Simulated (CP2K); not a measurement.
# Inner-shell spectrum of methyloxirane, part 2 of 3

Aim: the absorption lines of gas-phase methyloxirane (C K edge), atom by atom, and how they depend on functional, basis and the core-level correction.

CP2K 2026.2; core excitations of methyloxirane by linear-response TDDFT with core-valence separation.

So far. Step 2 (Relaxing the start structure): The optimisation converged. Bond lengths (Å): C1–C2 1.503, C2–C3 1.473, C2–O4 1.455, C3–O4 1.451, C–H 1.094 to 1.100.

## Step 4: GW2X correction, C K edge

Level of this step: core excitations by linear-response TDDFT with core-valence separation, all-electron GAPW, PBEh(45%), GW2X correction of the core level (CP2K).

Changed: GW2X switched on. The orbitals of the earlier run with this functional and basis are copied in, so most of the SCF is skipped.

The input, run.inp:

```
&GLOBAL
  PROJECT mol
  RUN_TYPE ENERGY
  PRINT_LEVEL LOW
  PREFERRED_DIAG_LIBRARY SCALAPACK
&END GLOBAL
&FORCE_EVAL
  &DFT
    BASIS_SET_FILE_NAME EMSL_BASIS_SETS
    POTENTIAL_FILE_NAME POTENTIAL
    AUTO_BASIS RI_XAS MEDIUM
    CHARGE 0
    &MGRID
      CUTOFF 300
      REL_CUTOFF 50
      NGRIDS 5
    &END MGRID
    &QS
      METHOD GAPW
    &END QS
    &POISSON
      PERIODIC NONE
      PSOLVER WAVELET
    &END POISSON
    &SCF
      SCF_GUESS RESTART
      EPS_SCF 1.0E-07
      MAX_SCF 60
    &END SCF
    &XC
      &XC_FUNCTIONAL
        &HYB_GGA_XC_PBEH
          _BETA 0.45
        &END HYB_GGA_XC_PBEH
      &END XC_FUNCTIONAL
      &HF
        FRACTION 0.45
        &MEMORY
          MAX_MEMORY 4800
        &END MEMORY
      &END HF
    &END XC
    &XAS_TDP
      &DONOR_STATES
        DEFINE_EXCITED BY_INDEX
        ATOM_LIST 1 2 3
        STATE_TYPES 1s 1s 1s
        N_SEARCH 4
        LOCALIZE
      &END DONOR_STATES
      TAMM_DANCOFF T
      N_EXCITED 30
      GRID C 150 200
      &KERNEL
        RI_REGION 3
        &XC_FUNCTIONAL
          &HYB_GGA_XC_PBEH
            _BETA 0.45
          &END HYB_GGA_XC_PBEH
        &END XC_FUNCTIONAL
        &EXACT_EXCHANGE
          FRACTION 0.45
        &END EXACT_EXCHANGE
      &END KERNEL
      &GW2X
      &END GW2X
    &END XAS_TDP
    &LOCALIZE
    &END LOCALIZE
  &END DFT
  &SUBSYS
    &CELL
      ABC 12 12 12
      PERIODIC NONE
    &END CELL
    &TOPOLOGY
      &CENTER_COORDINATES
      &END CENTER_COORDINATES
    &END TOPOLOGY
    &COORD
      C    -1.200883   -0.067522    0.372709
      C     0.051417    0.455129   -0.274275
      C     1.305536   -0.316831   -0.309470
      O     1.149433    0.785814    0.620898
      H    -0.950400   -0.762325    1.185079
      H    -1.792144    0.757497    0.794519
      H    -1.829835   -0.594568   -0.359625
      H    -0.094153    1.198007   -1.067319
      H     1.331852   -1.310260    0.149152
      H     2.029176   -0.144941   -1.111669
    &END COORD
    &KIND C
      BASIS_SET aug-cc-pVDZ
      POTENTIAL ALL
    &END KIND
    &KIND O
      BASIS_SET aug-cc-pVDZ
      POTENTIAL ALL
    &END KIND
    &KIND H
      BASIS_SET aug-cc-pVDZ
      POTENTIAL ALL
    &END KIND
  &END SUBSYS
&END FORCE_EVAL
```

The run is started by

```console
> OMP_NUM_THREADS=2 cp2k.psmp -i run.inp -o run.out
```

Numbers of over 12 decimals in the logs are rounded to 6 here.

What it wrote:

```text
 [... SCF ...]
 Total energy:                                              -192.926899
 [...]
  # Start of calculations for donor state of type 1s for atom   2 of kind C
    The following localized MO(s) have been associated with the donor state(s)
    based on the overlap with the components of a minimal STO basis:
                                             Spin   MO index     overlap(sum)
                                                1          2          0.98850
    The next best overlap for spin 1 is 0.00000 for MO with index    1
    Mulliken population analysis retricted to the associated MO(s) yields:
                                                  Spin  MO index     charge
                                                     1         2      0.988
    - GW2X correction for donor MO with spin  1 and MO index    2:
                             iteration                convergence (eV)
                                     1                       11.535627
                                     2                        1.395957
                                     3                        0.009842
      Final GW2X shift for this donor MO (eV):   6.144982
    Calculations done:
    First singlet XAS excitation energy (eV):                291.214181
    Ionization potentials for XPS (GW2X):                    293.634544
  # Start of calculations for donor state of type 1s for atom   3 of kind C
    The following localized MO(s) have been associated with the donor state(s)
    based on the overlap with the components of a minimal STO basis:
                                             Spin   MO index     overlap(sum)
                                                1          3          0.99191
    The next best overlap for spin 1 is 0.00000 for MO with index    1
    Mulliken population analysis retricted to the associated MO(s) yields:
                                                  Spin  MO index     charge
                                                     1         3      0.992
    - GW2X correction for donor MO with spin  1 and MO index    3:
                             iteration                convergence (eV)
                                     1                       11.383047
[...]
Final GW2X shift for this donor MO (eV):   6.330655
    Calculations done:
    First singlet XAS excitation energy (eV):                290.954379
    Ionization potentials for XPS (GW2X):                    293.583239
  # Computing the RI 3-center Exchange integrals for batch    2(/   2) of 1 atoms of kind: C
  # Start of calculations for donor state of type 1s for atom   1 of kind C
    The following localized MO(s) have been associated with the donor state(s)
    based on the overlap with the components of a minimal STO basis:
                                             Spin   MO index     overlap(sum)
                                                1          4          0.99004
    The next best overlap for spin 1 is 0.00000 for MO with index    1
    Mulliken population analysis retricted to the associated MO(s) yields:
                                                  Spin  MO index     charge
                                                     1         4      0.990
    - GW2X correction for donor MO with spin  1 and MO index    4:
                             iteration                convergence (eV)
[...]
2                        1.291467
                                     3                        0.008258
      Final GW2X shift for this donor MO (eV):   6.484325
    Calculations done:
    First singlet XAS excitation energy (eV):                290.286724
    Ionization potentials for XPS (GW2X):                    292.345641
  !===========================================================================!
  !     End of TDDFPT driven X-rays absorption spectroscopy calculations      !
  !===========================================================================!
 ENERGY| Total FORCE_EVAL ( QS ) energy [hartree]           -191.923074
```

Run time: 20 s. Hardware: 2 threads of Arm Neoverse V2, shared host; peak memory 1.4 GiB.

The closing ENERGY line (-191.923 Ha) differs from the SCF total energy (-192.927 Ha); it is printed after the GW2X step and isn't used here.

Against PBEh(45%) in aug-cc-pVDZ, the leading lines move by +6.49 eV (C1, to 290.29), +6.14 eV (C2, to 291.21) and +6.33 eV (C3, to 290.95).

```
atom  GW2X shift (eV)  core ionisation energy (eV)  leading line (eV)  term value (eV)
  C1             6.48                       292.35             290.29             2.06
  C2             6.14                       293.63             291.21             2.42
  C3             6.33                       293.58             290.95             2.63
```

## Step 5: Another functional, C K edge

Changed: functional from PBEh(45%) to PBEh(60%).

The input, run.inp:

```
&GLOBAL
  PROJECT mol
  RUN_TYPE ENERGY
  PRINT_LEVEL LOW
  PREFERRED_DIAG_LIBRARY SCALAPACK
&END GLOBAL
&FORCE_EVAL
  &DFT
    BASIS_SET_FILE_NAME EMSL_BASIS_SETS
    POTENTIAL_FILE_NAME POTENTIAL
    AUTO_BASIS RI_XAS MEDIUM
    CHARGE 0
    &MGRID
      CUTOFF 300
      REL_CUTOFF 50
      NGRIDS 5
    &END MGRID
    &QS
      METHOD GAPW
    &END QS
    &POISSON
      PERIODIC NONE
      PSOLVER WAVELET
    &END POISSON
    &SCF
      SCF_GUESS ATOMIC
      EPS_SCF 1.0E-07
      MAX_SCF 60
    &END SCF
    &XC
      &XC_FUNCTIONAL
        &HYB_GGA_XC_PBEH
          _BETA 0.60
        &END HYB_GGA_XC_PBEH
      &END XC_FUNCTIONAL
      &HF
        FRACTION 0.6
        &MEMORY
          MAX_MEMORY 4800
        &END MEMORY
      &END HF
    &END XC
    &XAS_TDP
      &DONOR_STATES
        DEFINE_EXCITED BY_INDEX
        ATOM_LIST 1 2 3
        STATE_TYPES 1s 1s 1s
        N_SEARCH 4
        LOCALIZE
      &END DONOR_STATES
      TAMM_DANCOFF T
      N_EXCITED 30
      GRID C 150 200
      &KERNEL
        RI_REGION 3
        &XC_FUNCTIONAL
          &HYB_GGA_XC_PBEH
            _BETA 0.60
          &END HYB_GGA_XC_PBEH
        &END XC_FUNCTIONAL
        &EXACT_EXCHANGE
          FRACTION 0.6
        &END EXACT_EXCHANGE
      &END KERNEL
    &END XAS_TDP
    &LOCALIZE
    &END LOCALIZE
  &END DFT
  &SUBSYS
    &CELL
      ABC 12 12 12
      PERIODIC NONE
    &END CELL
    &TOPOLOGY
      &CENTER_COORDINATES
      &END CENTER_COORDINATES
    &END TOPOLOGY
    &COORD
      C    -1.200883   -0.067522    0.372709
      C     0.051417    0.455129   -0.274275
      C     1.305536   -0.316831   -0.309470
      O     1.149433    0.785814    0.620898
      H    -0.950400   -0.762325    1.185079
      H    -1.792144    0.757497    0.794519
      H    -1.829835   -0.594568   -0.359625
      H    -0.094153    1.198007   -1.067319
      H     1.331852   -1.310260    0.149152
      H     2.029176   -0.144941   -1.111669
    &END COORD
    &KIND C
      BASIS_SET aug-cc-pVDZ
      POTENTIAL ALL
    &END KIND
    &KIND O
      BASIS_SET aug-cc-pVDZ
      POTENTIAL ALL
    &END KIND
    &KIND H
      BASIS_SET aug-cc-pVDZ
      POTENTIAL ALL
    &END KIND
  &END SUBSYS
&END FORCE_EVAL
```

What it wrote:

```text
 [... SCF ...]
 Total energy:                                              -192.941784
 [...]
  # Start of calculations for donor state of type 1s for atom   2 of kind C
    The following localized MO(s) have been associated with the donor state(s)
    based on the overlap with the components of a minimal STO basis:
                                             Spin   MO index     overlap(sum)
                                                1          2          0.99029
[...]
Mulliken population analysis retricted to the associated MO(s) yields:
                                                  Spin  MO index     charge
                                                     1         4      0.991
    Calculations done:
    First singlet XAS excitation energy (eV):                288.515111
  !===========================================================================!
  !     End of TDDFPT driven X-rays absorption spectroscopy calculations      !
  !===========================================================================!
 ENERGY| Total FORCE_EVAL ( QS ) energy [hartree]           -192.941784
```

Wall time 44 s (2 threads); peak memory 1.4 GiB; 76 s of CPU time.

Against PBEh(45%) in aug-cc-pVDZ, the leading lines move by +3.90 eV (C2, to 288.97) and +4.01 eV (C3, to 288.63); the strength of C2's goes from 0.0552 to 0.0667. For C1 the rule picks another line of the list in the two runs, so no shift is given. The next line of C2 over the strength cut lies 1.29 eV higher, against 0.48.

## Step 6: Another basis, C K edge

Changed: basis from aug-cc-pVDZ to pc-1.

The input, run.inp:

```
&GLOBAL
  PROJECT mol
  RUN_TYPE ENERGY
  PRINT_LEVEL LOW
  PREFERRED_DIAG_LIBRARY SCALAPACK
&END GLOBAL
&FORCE_EVAL
  &DFT
    BASIS_SET_FILE_NAME EMSL_BASIS_SETS
    POTENTIAL_FILE_NAME POTENTIAL
    AUTO_BASIS RI_XAS MEDIUM
    CHARGE 0
    &MGRID
      CUTOFF 300
      REL_CUTOFF 50
      NGRIDS 5
    &END MGRID
    &QS
      METHOD GAPW
    &END QS
    &POISSON
      PERIODIC NONE
      PSOLVER WAVELET
    &END POISSON
    &SCF
      SCF_GUESS ATOMIC
      EPS_SCF 1.0E-07
      MAX_SCF 60
    &END SCF
    &XC
      &XC_FUNCTIONAL
        &HYB_GGA_XC_PBEH
          _BETA 0.45
        &END HYB_GGA_XC_PBEH
      &END XC_FUNCTIONAL
      &HF
        FRACTION 0.45
        &MEMORY
          MAX_MEMORY 4800
        &END MEMORY
      &END HF
    &END XC
    &XAS_TDP
      &DONOR_STATES
        DEFINE_EXCITED BY_INDEX
        ATOM_LIST 1 2 3
        STATE_TYPES 1s 1s 1s
        N_SEARCH 4
        LOCALIZE
      &END DONOR_STATES
      TAMM_DANCOFF T
      N_EXCITED 30
      GRID C 150 200
      &KERNEL
        RI_REGION 3
        &XC_FUNCTIONAL
          &HYB_GGA_XC_PBEH
            _BETA 0.45
          &END HYB_GGA_XC_PBEH
        &END XC_FUNCTIONAL
        &EXACT_EXCHANGE
          FRACTION 0.45
        &END EXACT_EXCHANGE
      &END KERNEL
    &END XAS_TDP
    &LOCALIZE
    &END LOCALIZE
  &END DFT
  &SUBSYS
    &CELL
      ABC 12 12 12
      PERIODIC NONE
    &END CELL
    &TOPOLOGY
      &CENTER_COORDINATES
      &END CENTER_COORDINATES
    &END TOPOLOGY
    &COORD
      C    -1.200883   -0.067522    0.372709
      C     0.051417    0.455129   -0.274275
      C     1.305536   -0.316831   -0.309470
      O     1.149433    0.785814    0.620898
      H    -0.950400   -0.762325    1.185079
      H    -1.792144    0.757497    0.794519
      H    -1.829835   -0.594568   -0.359625
      H    -0.094153    1.198007   -1.067319
      H     1.331852   -1.310260    0.149152
      H     2.029176   -0.144941   -1.111669
    &END COORD
    &KIND C
      BASIS_SET pc-1
      POTENTIAL ALL
    &END KIND
    &KIND O
      BASIS_SET pc-1
      POTENTIAL ALL
    &END KIND
    &KIND H
      BASIS_SET pc-1
      POTENTIAL ALL
    &END KIND
  &END SUBSYS
&END FORCE_EVAL
```

What it wrote:

```text
 [... SCF ...]
 Total energy:                                              -192.858280
 [...]
  # Start of calculations for donor state of type 1s for atom   2 of kind C
    The following localized MO(s) have been associated with the donor state(s)
    based on the overlap with the components of a minimal STO basis:
                                             Spin   MO index     overlap(sum)
                                                1          2          0.99784
[...]
Mulliken population analysis retricted to the associated MO(s) yields:
                                                  Spin  MO index     charge
                                                     1         4      0.999
    Calculations done:
    First singlet XAS excitation energy (eV):                284.312396
  !===========================================================================!
  !     End of TDDFPT driven X-rays absorption spectroscopy calculations      !
  !===========================================================================!
 ENERGY| Total FORCE_EVAL ( QS ) energy [hartree]           -192.858280
```

The job ended after 28 s (2 threads; peak memory 1.1 GiB).

Against PBEh(45%) in aug-cc-pVDZ, the leading lines move by +0.51 eV (C1, to 284.31), -0.27 eV (C2, to 284.80) and -0.14 eV (C3, to 284.48); the strength of C1's goes from 0.0072 to 0.0147. The next line of C1 over the strength cut lies 0.50 eV higher, against 0.71.

```csv
atom,energy (eV),states,"strength, one atom"
C1 (bonded to C and 3 H),284.31,1,0.0147
,284.81,1,0.0351
,284.88,1,0.0368
,286.13,1,0.0023
"C2 (bonded to 2 C, O and H)",284.80,1,0.0612
,285.89,1,0.0260
,286.70,1,0.0193
,287.40,1,0.0037
"C3 (bonded to C, O and 2 H)",284.48,1,0.0534
,285.77,1,0.0158
,286.10,1,0.0381
,286.85,1,0.0173
```

(Continued in part 3 of 3.)

[Banner, clock and machine lines of the logs are left out without a mark of their own.]

[Logs are printed without paths, hosts, clocks, repeated set-up lines and the standing remarks that a program may print on its own settings, such as how far it seeks lower states.]

[Hosts, paths, dates, database ids (printed as entryN), source tags and the programs' standing remarks are cut or masked in the printed files.]
